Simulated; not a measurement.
**Simulated STM of Cu(110)-(1x2)-Li, longbridge site**

What would an STM show on Cu(110)-(1x2)-Li, longbridge site at several biases?

Program: an electronic-structure code. Level of theory: plane-wave DFT, LDA, built-in PAW, in the first sound run; inputs show where later runs differ. Results are calculated unless marked as measured.

## (1) The structure

The cell holds 11 atoms: 10 Cu and 1 Li. Its edges and angles: a = 7.220 Å, b = 2.553 Å, c = 24.048 Å, α = 90.0°, β = 90.0°, γ = 90.0°. Vacuum lies along c.

## (2) Relaxing the slab

The structure is relaxed first, because levels and dipoles at a surface follow the positions of the outer atoms.

The input, input.yaml:

```yaml
crystal:
  lattice:
    - [7.22, 0.0, 0.0]
    - [0.0, 2.5526554801, 0.0]
    - [0.0, 0.0, 24.0475712414]
  atoms:
    - { symbol: Cu, position: [0.0, 0.0, 0.3534660492] }
    - { symbol: Cu, position: [0.5, 0.0, 0.3534660492] }
    - { symbol: Cu, position: [0.25, 0.5, 0.4065411697] }
    - { symbol: Cu, position: [0.75, 0.5, 0.4065411697] }
    - { symbol: Cu, position: [0.0, 0.0, 0.4596162901] }
    - { symbol: Cu, position: [0.5, 0.0, 0.4596162901] }
    - { symbol: Cu, position: [0.25, 0.5, 0.5126914106] }
    - { symbol: Cu, position: [0.75, 0.5, 0.5126914106] }
    - { symbol: Cu, position: [0.0, 0.0, 0.565766531] }
    - { symbol: Cu, position: [0.5, 0.0, 0.565766531] }
    - { symbol: Li, position: [0.25, 0.0, 0.6465339508] }
kpoints:
  mp_grid: { grid: [4, 11, 1] }
hamiltonian:
  xc: lda
scf:
  occupations: { method: fermi_dirac, width: 0.1 }
  convergence: { dr2_threshold: 1.0e-08 }
efield:
  axis: 3
  dipole_correction: true
  ramp_position: 0.97
  ramp_width: 0.06
relax:
  f_tol: 0.015
  max_steps: 90
  constraints: [{ sites: [0, 1, 2, 3] }]
output:
  write_potential: true
  write_density: true
  volumetric_format: npy
```

On the command line:

```bash
> dft run input.yaml --threads 4 --pin off --max-ram 6144MiB --backend cpu --events-out ev --progress --plain --runs-dir out
```

Numbers of over 12 decimals in the logs are rounded to 6 here.

The program printed:

```text
Engine: dft, x86_64-unknown-linux-gnu
Pseudopotentials: kind: paw
Pseudopotential: Cu, paw, valence charge 19, recommended cutoff 420 eV (normal), Cu.paw
Pseudopotential: Li, paw, valence charge 3, recommended cutoff 420 eV (normal), Li.paw
Functional definition: SPW92
  exchange = slater_x
  correlation = pw_c
Crystal: 11 atoms, lattice volume = 443.201 Å³
Basis set: ecut = 420 eV, 8697 PW (Γ)
Bands: 116, of which v1, the nominal top of the filled ones, is band 97 counted from 1 (96 counted from 0)
Symmetry: 4 space group operations
Space group: Pmm2 (ITA 25), of the structure as read, at distance tolerance 7.6e-5 Å
k-points: 18 of 44
Non-local potential: Cu, projectors of the file, l = 0: 3, l = 1: 2, l = 2: 3, l = 3: 1
Non-local potential: Li, projectors of the file, l = 0: 3, l = 1: 2, l = 2: 1
PAW form: soft (Blöchl's): semilocal exchange-correlation on the pseudo side does not see the compensation charge
PAW frozen core: Cu, regenerated for the run's functional, and the local potential with it (the file was generated under x = pbe(κ = 0.804, μ = 0.219515), c = pbe(β = 0.066725))
PAW one-centre angular grid: Cu, 590 points (default); XC on 64 Gauss nodes
PAW one-centre angular grid: Li, 110 points (default); XC on 64 Gauss nodes
Initial density: superposition of atomic densities (neutral atoms: chi_scale 0, normalization atom), corrected by the library's trained network
Initial wavefunctions: pseudopotential atomic-orbital guess
Functional: x = slater, c = lda
SCF iter   1: F=—  HF=-65753.767497 eV  |F-HF|=—  |Δ(HF+E_count)|=         —  Δρ=1.25e-2  dr2=3.92e-1  ethr=1.77e-3  p=0.153 e·Å  D=6.26e-2 V/Å  ΔV_dip=-1.51 eV  dr2_dipole=3.28e-6  V_vac-E_F(+/−)=3.10/4.60 eV  ⟨swp⟩=8.3  Hψ=9041  notcnv=0  defer=66
efield: sawtooth ramp at fractional position 0.9700 (set: `efield.ramp_position`, or a place that a band, a saddle search or an elastic batch's reference lends), width 0.0600; the density the first Hamiltonian is built on has a dipole p = 0.153 e·Å; the dipole correction subtracts the counter field D = 6.26e-2 V/Å, which shifts the + side's vacuum level by -1.51 eV against the − side's; the planar-averaged density in the ramp window peaks in size at 1.9e-6 e/Å³
preconditioner: auto → LDOS  [metal: Δε(μ)=0.003 eV  Ē_g=6.993 eV  σ=0.100 eV  W_gap=0.01  n_scr=78 (ndim 8)  ℏωp=18.6 eV  f_vac=0.644  D(μ)=5.24/eV (n_scr^D=28)  β→1.0]
SCF iter   2: F=—  HF=-65754.369189 eV  |F-HF|=—  |Δ(HF+E_count)|=   6.02e-1  Δρ=3.27e-2  dr2=2.56e0  ethr=2.03e-4  p=0.160 e·Å  D=6.54e-2 V/Å  ΔV_dip=-1.57 eV  dr2_dipole=1.41e-3  V_vac-E_F(+/−)=3.21/4.78 eV  ⟨swp⟩=3.0  Hψ=5258  notcnv=0  defer=131  recentre
SCF iter   3: F=—  HF=-65753.695657 eV  |F-HF|=—  |Δ(HF+E_count)|=   6.74e-1  Δρ=3.97e-3  dr2=4.31e-2  ethr=2.03e-4  p=0.154 e·Å  D=6.27e-2 V/Å  ΔV_dip=-1.51 eV  dr2_dipole=9.01e-4  V_vac-E_F(+/−)=3.16/4.66 eV  ⟨swp⟩=2.6  Hψ=4314  notcnv=0  defer=146
SCF iter   4: F=—  HF=-65753.687899 eV  |F-HF|=—  |Δ(HF+E_count)|=   7.76e-3  Δρ=7.34e-4  dr2=4.24e-3  ethr=2.23e-5  p=0.151 e·Å  D=6.16e-2 V/Å  ΔV_dip=-1.48 eV  dr2_dipole=5.88e-4  V_vac-E_F(+/−)=3.20/4.68 eV  ⟨swp⟩=2.0  Hψ=3082  notcnv=0  defer=146
SCF iter   5: F=—  HF=-65753.687728 eV  |F-HF|=—  |Δ(HF+E_count)|=   1.71e-4  Δρ=4.31e-4  dr2=1.65e-3  ethr=2.20e-6  p=0.149 e·Å  D=6.08e-2 V/Å  ΔV_dip=-1.46 eV  dr2_dipole=4.17e-4  V_vac-E_F(+/−)=3.22/4.69 eV  ⟨swp⟩=2.0  Hψ=2866  notcnv=0  defer=146
SCF iter   6: F=—  HF=-65753.687702 eV  |F-HF|=—  |Δ(HF+E_count)|=   2.55e-5  Δρ=2.27e-4  dr2=2.68e-4  ethr=8.54e-7  p=0.147 e·Å  D=6.02e-2 V/Å  ΔV_dip=-1.45 eV  dr2_dipole=6.11e-5  V_vac-E_F(+/−)=3.24/4.69 eV  ⟨swp⟩=2.0  Hψ=2718  notcnv=0  defer=146
SCF iter   7: F=—  HF=-65753.687699 eV  |F-HF|=—  |Δ(HF+E_count)|=   3.82e-6  Δρ=1.18e-4  dr2=5.18e-5  ethr=1.39e-7  p=0.146 e·Å  D=5.97e-2 V/Å  ΔV_dip=-1.44 eV  dr2_dipole=4.09e-6  V_vac-E_F(+/−)=3.26/4.69 eV  ⟨swp⟩=2.0  Hψ=2934  notcnv=0  defer=146
SCF iter   8: F=—  HF=-65753.687680 eV  |F-HF|=—  |Δ(HF+E_count)|=   1.83e-5  Δρ=2.45e-5  dr2=7.99e-6  ethr=2.68e-8  p=0.146 e·Å  D=5.96e-2 V/Å  ΔV_dip=-1.43 eV  dr2_dipole=1.12e-7  V_vac-E_F(+/−)=3.26/4.69 eV  ⟨swp⟩=2.0  Hψ=2931  notcnv=0  defer=146
SCF iter   9: F=—  HF=-65753.687762 eV  |F-HF|=—  |Δ(HF+E_count)|=   8.20e-5  Δρ=3.13e-5  dr2=3.50e-6  ethr=4.14e-9  p=0.145 e·Å  D=5.93e-2 V/Å  ΔV_dip=-1.43 eV  dr2_dipole=1.38e-8  V_vac-E_F(+/−)=3.27/4.69 eV  ⟨swp⟩=2.3  Hψ=3098  notcnv=0  defer=146
SCF iter  10: F=—  HF=-65753.687763 eV  |F-HF|=—  |Δ(HF+E_count)|=   3.56e-7  Δρ=3.22e-5  dr2=3.38e-6  ethr=1.82e-9  p=0.145 e·Å  D=5.93e-2 V/Å  ΔV_dip=-1.43 eV  dr2_dipole=7.64e-8  V_vac-E_F(+/−)=3.27/4.69 eV  ⟨swp⟩=2.0  Hψ=2958  notcnv=0  defer=146
SCF iter  11: F=—  HF=-65753.687762 eV  |F-HF|=—  |Δ(HF+E_count)|=   5.56e-7  Δρ=5.80e-6  dr2=3.45e-7  ethr=1.75e-9  p=0.145 e·Å  D=5.92e-2 V/Å  ΔV_dip=-1.42 eV  dr2_dipole=5.39e-8  V_vac-E_F(+/−)=3.27/4.69 eV  ⟨swp⟩=2.0  Hψ=2886  notcnv=0  defer=146
SCF iter  12: F=—  HF=-65753.687762 eV  |F-HF|=—  |Δ(HF+E_count)|=   1.55e-7  Δρ=3.27e-6  dr2=6.11e-8  ethr=1.79e-10  p=0.145 e·Å  D=5.92e-2 V/Å  ΔV_dip=-1.42 eV  dr2_dipole=5.17e-9  V_vac-E_F(+/−)=3.27/4.69 eV  ⟨swp⟩=2.0  Hψ=2973  notcnv=0  defer=146
SCF iter  13: F=—  HF=-65753.687762 eV  |F-HF|=—  |Δ(HF+E_count)|=   4.87e-8  Δρ=3.02e-6  dr2=2.80e-8  ethr=3.17e-11  p=0.145 e·Å  D=5.92e-2 V/Å  ΔV_dip=-1.42 eV  dr2_dipole=5.03e-10  V_vac-E_F(+/−)=3.27/4.69 eV  ⟨swp⟩=2.0  Hψ=2966  notcnv=0  defer=146
SCF iter  14: F=-65753.687762 eV  HF=-65753.687762 eV  |F-HF|=2.18e-8  |Δ(HF+E_count)|=   8.37e-9  Δρ=8.80e-7  dr2=3.10e-9  ethr=5.18e-12  p=0.145 e·Å  D=5.92e-2 V/Å  ΔV_dip=-1.42 eV  dr2_dipole=1.09e-10  V_vac-E_F(+/−)=3.27/4.69 eV  ⟨swp⟩=7.0  Hψ=13339  notcnv=0
SCF 1 converged in 14 iterations: F = -65753.687762 eV  dr2 = 3.10e-9
  greatest PAW one-centre occupation: 1.000 electrons in one spin orbital (limit 2), on the Cu atom at site 1 (counted from 0), in its partial waves of l = 0
relax step   1: F+E_penalty+E_count = -65753.68776230 eV  Δ(F+E_penalty+E_count) = +0.000e0 eV  max|allowed force component| = 7.161e-1 eV/Å  Δτ_max = 0.0000 Å  (14 SCF iters, accepted)
Initial density: handed on by an earlier stage of this run
Initial wavefunctions: those handed on with the density
iter 1 solved again at ethr=5.03e-5 eV; its pass at ethr=3.10e-3 eV (dr2=9.70e-2 eV) is discarded
[...]
relax step   6: F+E_penalty+E_count = -65754.33453289 eV  Δ(F+E_penalty+E_count) = -2.196e-2 eV  max|allowed force component| = 3.988e-2 eV/Å  Δτ_max = 0.1298 Å  (13 SCF iters, accepted)
SCF iter   1: F=—  HF=-65754.335082 eV  |F-HF|=—  |Δ(HF+E_count)|=         —  Δρ=3.46e-4  dr2=7.27e-4  ethr=3.46e-6  p=0.148 e·Å  D=6.06e-2 V/Å  ΔV_dip=-1.46 eV  dr2_dipole=4.93e-5  V_vac-E_F(+/−)=3.09/4.55 eV  ⟨swp⟩=2.4  Hψ=3820  notcnv=0  defer=118
efield: sawtooth ramp at fractional position 0.9700 (set: `efield.ramp_position`, or a place that a band, a saddle search or an elastic batch's reference lends), width 0.0600; the density the first Hamiltonian is built on has a dipole p = 0.148 e·Å; the dipole correction subtracts the counter field D = 6.06e-2 V/Å, which shifts the + side's vacuum level by -1.46 eV against the − side's; the planar-averaged density in the ramp window peaks in size at 6.0e-6 e/Å³
preconditioner: auto → LDOS  [metal: Δε(μ)=0.051 eV  Ē_g=7.453 eV  σ=0.100 eV  W_gap=0.13  n_scr=78 (ndim 8)  ℏωp=18.6 eV  f_vac=0.666  D(μ)=4.25/eV (n_scr^D=24)  β→1.0]
SCF iter   2: F=—  HF=-65754.334982 eV  |F-HF|=—  |Δ(HF+E_count)|=   9.97e-5  Δρ=2.60e-4  dr2=3.57e-4  ethr=3.76e-7  p=0.148 e·Å  D=6.04e-2 V/Å  ΔV_dip=-1.45 eV  dr2_dipole=1.50e-8  V_vac-E_F(+/−)=3.09/4.55 eV  ⟨swp⟩=2.0  Hψ=3670  notcnv=0  defer=118
SCF iter   3: F=—  HF=-65754.334936 eV  |F-HF|=—  |Δ(HF+E_count)|=   4.63e-5  Δρ=2.44e-4  dr2=1.53e-4  ethr=1.85e-7  p=0.148 e·Å  D=6.03e-2 V/Å  ΔV_dip=-1.45 eV  dr2_dipole=1.94e-7  V_vac-E_F(+/−)=3.10/4.55 eV  ⟨swp⟩=2.1  Hψ=3681  notcnv=0  defer=118
SCF iter   4: F=—  HF=-65754.334912 eV  |F-HF|=—  |Δ(HF+E_count)|=   2.40e-5  Δρ=2.99e-5  dr2=5.30e-6  ethr=7.93e-8  p=0.148 e·Å  D=6.03e-2 V/Å  ΔV_dip=-1.45 eV  dr2_dipole=4.71e-7  V_vac-E_F(+/−)=3.10/4.55 eV  ⟨swp⟩=2.0  Hψ=3699  notcnv=0  defer=118
SCF iter   5: F=—  HF=-65754.334933 eV  |F-HF|=—  |Δ(HF+E_count)|=   2.10e-5  Δρ=1.70e-5  dr2=1.09e-6  ethr=2.75e-9  p=0.148 e·Å  D=6.03e-2 V/Å  ΔV_dip=-1.45 eV  dr2_dipole=1.22e-7  V_vac-E_F(+/−)=3.10/4.55 eV  ⟨swp⟩=3.1  Hψ=3537  notcnv=0  defer=118
SCF iter   6: F=—  HF=-65754.334934 eV  |F-HF|=—  |Δ(HF+E_count)|=   8.92e-7  Δρ=9.02e-6  dr2=3.68e-7  ethr=5.67e-10  p=0.148 e·Å  D=6.02e-2 V/Å  ΔV_dip=-1.45 eV  dr2_dipole=2.38e-8  V_vac-E_F(+/−)=3.10/4.55 eV  ⟨swp⟩=2.1  Hψ=3023  notcnv=0  defer=118
SCF iter   7: F=—  HF=-65754.334934 eV  |F-HF|=—  |Δ(HF+E_count)|=   4.23e-7  Δρ=3.75e-6  dr2=7.45e-8  ethr=1.91e-10  p=0.147 e·Å  D=6.02e-2 V/Å  ΔV_dip=-1.45 eV  dr2_dipole=3.51e-9  V_vac-E_F(+/−)=3.10/4.55 eV  ⟨swp⟩=2.0  Hψ=2924  notcnv=0  defer=118
SCF iter   8: F=—  HF=-65754.334934 eV  |F-HF|=—  |Δ(HF+E_count)|=   1.08e-7  Δρ=2.40e-6  dr2=2.98e-8  ethr=3.86e-11  p=0.147 e·Å  D=6.02e-2 V/Å  ΔV_dip=-1.45 eV  dr2_dipole=1.60e-9  V_vac-E_F(+/−)=3.10/4.55 eV  ⟨swp⟩=2.1  Hψ=3618  notcnv=0  defer=118
SCF iter   9: F=—  HF=-65754.334934 eV  |F-HF|=—  |Δ(HF+E_count)|=   3.46e-9  Δρ=1.31e-6  dr2=1.02e-8  ethr=1.54e-11  p=0.147 e·Å  D=6.02e-2 V/Å  ΔV_dip=-1.45 eV  dr2_dipole=3.66e-10  V_vac-E_F(+/−)=3.10/4.55 eV  ⟨swp⟩=2.2  Hψ=2983  notcnv=0  defer=118
SCF iter  10: F=-65754.334934 eV  HF=-65754.334934 eV  |F-HF|=2.43e-9  |Δ(HF+E_count)|=   4.10e-9  Δρ=8.90e-7  dr2=3.35e-9  ethr=5.18e-12  p=0.147 e·Å  D=6.02e-2 V/Å  ΔV_dip=-1.45 eV  dr2_dipole=1.37e-10  V_vac-E_F(+/−)=3.10/4.55 eV  ⟨swp⟩=8.9  Hψ=13129  notcnv=0
SCF 7 converged in 10 iterations: F = -65754.334934 eV  dr2 = 3.35e-9
relax step   7: F+E_penalty+E_count = -65754.33493405 eV  Δ(F+E_penalty+E_count) = -4.012e-4 eV  max|allowed force component| = 1.819e-3 eV/Å  Δτ_max = 0.0150 Å  (10 SCF iters, accepted)
NSCF: frozen V_eff on 18 k-points
the band table was solved once a step of the walk had ended and its energy, with any forces and stress, was formed, with the checks that follow a solve (10430 applications of the Hamiltonian). They found nothing against the state; the energy, forces and stress were not computed again (output.eigenvalues in the input reference)
WARN: The output density's exchange-correlation potential varies sharply where the density is thin. Do not read a vacuum level from v_tot or v_xc, or from such a field of the output density. On a cell that repeats whose density bears no net charge and no dipole along the vacuum's axis use v_es (v_loc + v_h of the components); under efield.dipole_correction with no amplitude use v_es + v_field, which holds any externa [...]
SCF converged after 10 iterations
Free energy (F): -65754.334934 eV
Harris-Foulkes:  -65754.334934 eV  (|F-HF|=2.43e-9)
Internal energy: -65754.200302 eV  (E = F + TS)
E sigma→0 (E₀):  -65754.267618 eV
Entropy (-TS):   -0.134632 eV (-12.239 meV/atom)
Fermi energy:    1.800449 eV
Dipole field:    D = 0.060157 V/Å  (p = 0.147342 e·Å, saw-weighted, corrected)
Work function:   Φ+ = 3.0993 eV   Φ− = 4.5459 eV
Levels:          The Fermi level and band energies are counted from a zero that moves with the ramp; work functions are not
--- Per-component energies (eV) ---
  E_band       = -6479.151919
  E_kinetic    = 3029.101180
  E_local      = -448110.375497  (includes V_loc(G=0)·N_el)
  E_nonlocal   = 3919.444774
  E_hartree    = 220191.975319
  E_xc         = -896.953893
  E_vxc        = -1163.309437  (∫ρ·V_xc dr)
  E_paw        = -15960.761079  (= ΣΔE_a)
  E_vpaw       = -4549.871012  (= ΣTr[D̂ρ^β])
  E_aug_tail   = 0.002065  (compensation charges beyond the density's cutoff)
  E_efield     = 0.004432  (sawtooth field / dipole correction)
  E_vefield    = 11.883658  (∫n·V_field dr)
  E_ewald      = 172068.865796
  E_core_change = 4.496601  (= ΣΔE_core)
  E_smearing   = -0.134632  (= −TS)
  E_closure    = -0.000000  (closes the sum)
  Σ components = -65754.334934   (vs F -65754.334934, Δ=0.00e0)
--- Forces (eV/Å), atoms counted from 1 ---
  atom   1  Cu    -0.01483593     0.00000000     0.71764060
  atom   2  Cu     0.01483593     0.00000000     0.71764060
  atom   3  Cu     0.00000000     0.00000000    -0.55911132
  atom   4  Cu     0.00000000     0.00000000    -0.87261507
  atom   5  Cu     0.00083711     0.00000000    -0.00066930
  atom   6  Cu    -0.00083711     0.00000000    -0.00066930
  atom   7  Cu     0.00000000     0.00000000    -0.00102344
  atom   8  Cu     0.00000000     0.00000000     0.00045097
  atom   9  Cu    -0.00181925     0.00000000    -0.00018561
  atom  10  Cu     0.00181925     0.00000000    -0.00018561
  atom  11  Li     0.00000000     0.00000000    -0.00122100
  max |Σ_I F_I| component: 5.15e-5 eV/Å
--- Band table (eV; the first three rows and the last of 18) ---
  k-point 0: bands = [... 93 lower, 0.2758, 0.2908, 0.2948, 0.3526, 0.4889, 1.4773, 1.8246, 1.8361, ... 15 higher]
  k-point 1: bands = [... 93 lower, 0.2086, 0.2671, 0.4368, 0.5392, 0.8471, 1.9351, 2.0749, 2.0781, ... 15 higher]
  k-point 2: bands = [... 93 lower, 0.3019, 0.3784, 0.6933, 0.9733, 1.4775, 2.4301, 2.6802, 3.0909, ... 15 higher]
  k-point 17: bands = [... 93 lower, 2.1178, 2.3698, 2.4886, 2.5385, 3.5483, 4.2085, 4.3210, 4.4909, ... 15 higher]
--- Relaxed structure (7 steps of the walk, 7 accepted, 0 SCFs on fresh bases) ---
  F+E_penalty+E_count = -65754.33493405 eV   max|allowed force component| = 1.819e-3 eV/Å
  atoms:
    - { symbol: Cu, position: [0.0, 0.0, 0.353466] }
    - { symbol: Cu, position: [0.5, 0.0, 0.353466] }
    - { symbol: Cu, position: [0.25, 0.5, 0.4065411697] }
    - { symbol: Cu, position: [0.750000, 0.5, 0.4065411697] }
    - { symbol: Cu, position: [0.00403083, 0.0, 0.453874] }
    - { symbol: Cu, position: [0.495969, 0.0, 0.453874] }
    - { symbol: Cu, position: [0.25, 0.5, 0.512577] }
    - { symbol: Cu, position: [0.750000, 0.5, 0.505354] }
    - { symbol: Cu, position: [-0.017509, 0.0, 0.552600] }
    - { symbol: Cu, position: [0.517509, 0.0, 0.552600] }
    - { symbol: Li, position: [0.25, 0.0, 0.608149] }
```

It took 2.5 min on 4 threads of Intel Xeon Platinum 8124M at 3.00GHz (Skylake/Cascade Lake), shared host; peak memory 1.7 GiB; 9.9 min of CPU time.

The steps of the relaxation:

| step | energy less that of the first step (eV) | largest force component (eV/Å) |
| --- | --- | --- |
| 1 | 0.0000 | 0.7161 |
| 2 | -0.1964 | 0.6276 |
| 3 | -0.3972 | 0.5600 |
| 4 | -0.5325 | 0.4241 |
| 5 | -0.6248 | 0.2221 |
| 6 | -0.6468 | 0.0399 |
| 7 | -0.6472 | 0.0018 |

Forces are held to the 4 operations that the run works with; a distortion that breaks them can't arise in this run.

The atoms that moved most (Å):

| atom | dx | dy | dz | length |
| --- | --- | --- | --- | --- |
| Li11 | 0.000 | 0.000 | -0.923 | 0.923 |
| Cu10 | 0.126 | 0.000 | -0.317 | 0.341 |
| Cu9 | -0.126 | 0.000 | -0.317 | 0.341 |
| Cu8 | 0.000 | 0.000 | -0.176 | 0.176 |
| Cu6 | -0.029 | 0.000 | -0.138 | 0.141 |
| Cu5 | 0.029 | 0.000 | -0.138 | 0.141 |

Final coordinates:

```cif
data_structure
_symmetry_space_group_name_H-M 'P 1'
_symmetry_Int_Tables_number 1
_cell_length_a 7.2200
_cell_length_b 2.5527
_cell_length_c 24.0476
_cell_angle_alpha 90.000
_cell_angle_beta 90.000
_cell_angle_gamma 90.000
_cell_volume 443.20
loop_
_atom_site_label
_atom_site_type_symbol
_atom_site_fract_x
_atom_site_fract_y
_atom_site_fract_z
_atom_site_occupancy
Cu1 Cu 0.00000 0.00000 0.35347 1
Cu2 Cu 0.50000 0.00000 0.35347 1
Cu3 Cu 0.25000 0.50000 0.40654 1
Cu4 Cu 0.75000 0.50000 0.40654 1
Cu5 Cu 0.00403 0.00000 0.45387 1
Cu6 Cu 0.49597 0.00000 0.45387 1
Cu7 Cu 0.25000 0.50000 0.51258 1
Cu8 Cu 0.75000 0.50000 0.50535 1
Cu9 Cu 0.98249 0.00000 0.55260 1
Cu10 Cu 0.51751 0.00000 0.55260 1
Li11 Li 0.25000 0.00000 0.60815 1
```

Numbers from this step:

* energy at zero smearing: -65754.2676 eV
* work function, upper face: 3.099 eV
* work function, lower face: 4.546 eV
* dipole along the normal: 0.1473 e·Å
* step between the vacuum levels: -1.447 eV

The relaxation took 7 steps and lowered the energy by 0.65 eV; the largest force on the free atoms ends at 0.0018 eV/Å.

The work function of the upper face is 3.10 eV.

(Part 1 of 3 ends here.)

[Logs are printed without paths, hosts, clocks, repeated set-up lines and the standing remarks that a program may print on its own settings, such as how far it seeks lower states.]

[Hosts, paths, dates, database ids (printed as entryN), source tags and the programs' standing remarks are cut or masked in the printed files.]
